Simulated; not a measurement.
Entries from a set of simulations; values are calculated unless marked as measured.

```xyz
13
Lattice="2.333 -1.650 0.000 2.333 1.650 0.000 0.000 0.000 46.001" Properties=species:S:1:pos:R:3 subject="Surface bands of Nb(110), 13 layers" method="plane-wave DFT, PBEsol, built-in PAW (and 2 further levels or steps)" program="unnamed code" settings_of_one_run="cutoff 420 eV, 14×14×1 k-mesh, Fermi-Dirac occupations, smearing width 0.05 eV, surface Nb(110), 13 layers, PAW set soft 2" cost="5 runs, 38 min in all on 4 threads of AMD EPYC 9R14 (Zen 4), shared host (the runs of this entry)" notes="The program’s warnings: xc potential rough in thin density. The in-plane lattice is held at a typed value, so part of the relaxation answers the strain against the functional’s own lattice constant. Image-potential states are missing at this level, since the potential falls off too fast in the vacuum." work_function="4.58 eV" largest_split_over_2k_that_stays_linear_in_k="0.102 eV Å" surface_weighted_level_nearest_the_fermi_level_at_the_zone_centre="-0.409 eV"
Nb    0.000    0.000    9.243
Nb    2.333    0.000   11.425
Nb    0.000    0.000   13.733
Nb    2.333    0.000   16.000
Nb    0.000    0.000   18.334
Nb    2.333    0.000   20.667
Nb    0.000    0.000   23.001
Nb    2.333    0.000   25.334
Nb    0.000    0.000   27.668
Nb    2.333    0.000   30.001
Nb    0.000    0.000   32.269
Nb    2.333    0.000   34.577
Nb    0.000    0.000   36.758
```

[Logs are printed without paths, hosts, clocks, repeated set-up lines and the standing remarks that a program may print on its own settings, such as how far it seeks lower states.]

[Hosts, paths, dates, database ids (printed as entryN), source tags and the programs' standing remarks are cut or masked in the printed files.]

[Maps of the electrostatic potential energy from the program leave out the sawtooth potential of an applied field or a dipole correction, so their vacuum need not be flat; planar profiles and work functions include it.]
